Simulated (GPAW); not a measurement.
Entries from a set of simulations; values are calculated unless marked as measured.

## Screening of a field by 1T-GeI2 monolayer

The cell holds 3 atoms: 2 I and 1 Ge. Its edges and angles: a = 4.300 Å, b = 4.300 Å, c = 19.488 Å, α = 90.0°, β = 90.0°, γ = 120.0°. Vacuum lies along c.

| Item | Value |
| --- | --- |
| method | GPAW, PAW setups; slab in vacuum (and 2 further levels or steps) |
| program | GPAW 26.7.0 |
| settings of one run | mode pw, cutoff 400 eV, PBE, k mesh (9, 9), fermi-dirac smearing, smearing width 0.05 eV, nbands 200, dipole on, probe 5.8 Å, vac 8 Å |
| cost | 10 runs, 13 min in all on 1 thread of Arm Neoverse V2, shared host (the runs of this entry) |
| notes | The layer’s cell and atoms come from the relaxation; spin-orbit coupling and temperature are left out. |
| work function, both faces (Fermi level placed in the gap by the smearing) | 4.85 eV |
| ionisation energy from the upper face (highest filled level on the mesh) | 5.97 eV |
| electron affinity from the upper face (lowest empty Kohn-Sham level on the mesh) | 3.86 eV |
| dipole along the normal | 0.0011 e Å, near the numerical noise |
| induced dipole per field | 0.497 e Å per V/Å |
| out-of-plane polarisability per area, α/(ε0 A) | 5.61 Å |

The field induces 0.497 e Å per V/Å, a polarisable thickness α/(ε0 A) of 5.61 Å beside 3.49 Å between the outermost nuclei. A perfect conductor would give the distance between its two image planes; a dielectric of thickness t gives t(1 - 1/ε). The levels nearest the Fermi level on the mesh lie 2.11 eV apart, so the slab is gapped there: the smearing puts the Fermi level inside the gap, and from either face the ionisation energy is the work function plus 1.1 eV. Both are Kohn-Sham levels on the mesh, and semilocal gaps are too small, so the affinity tends to come out too large and the ionisation energy too small.

[Hosts, paths, dates, database ids (printed as entryN), source tags and the programs' standing remarks are cut or masked in the printed files.]
